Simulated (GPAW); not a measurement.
Records of electronic-structure calculations.

## Work function of IrCl3 monolayer at several levels

The cell holds 8 atoms: 6 Cl and 2 Ir. Cell: a = 6.125 Å, b = 6.125 Å, c = 16.591 Å, α = 90.0°, β = 90.0°, γ = 120.0°. Vacuum lies along c.

* method: GPAW, PAW setups; slab in vacuum (and 2 further levels or steps)
* program: GPAW 26.7.0
* settings of one run: mode pw, cutoff 400 eV, PBE, k mesh (6, 6), fermi-dirac smearing, smearing width 0.05 eV, nbands 160, dipole on, probe 4.8 Å, vac 7 Å
* cost: 10 runs, 25 min in all on 1 thread of AMD EPYC 9B14 (Zen 4), shared host (the runs of this entry)
* notes: This run has no spin polarisation, although Ir can carry a moment. Work functions of a gapped slab move with the place of the Fermi level in the gap; over the runs without a planted fault the highest filled level on the mesh lies 5.91 (lcao) to 6.59 eV (vdW-DF2) under the upper vacuum level. The layer’s cell and atoms come from the relaxation; spin-orbit coupling and temperature are left out.
* work function, upper and lower face (Fermi level placed in the gap by the smearing): 5.172 and 5.179 eV
* ionisation energy from the upper face (highest filled level on the mesh): 6.15 eV
* electron affinity from the upper face (lowest empty Kohn-Sham level on the mesh): 4.16 eV
* dipole along the normal: 0.00127 e Å

With plane waves and PBE the ionisation energy from the upper face is 6.15 eV and the Kohn-Sham electron affinity 4.16 eV. The levels nearest the Fermi level on the mesh lie 1.99 eV apart, so the slab is gapped there: the smearing puts the Fermi level inside the gap, and from either face the ionisation energy is the work function plus 0.98 eV. Both are Kohn-Sham levels on the mesh, and semilocal gaps are too small, so the affinity tends to come out too large and the ionisation energy too small.

[Hosts, paths, dates, database ids (printed as entryN), source tags and the programs' standing remarks are cut or masked in the printed files.]
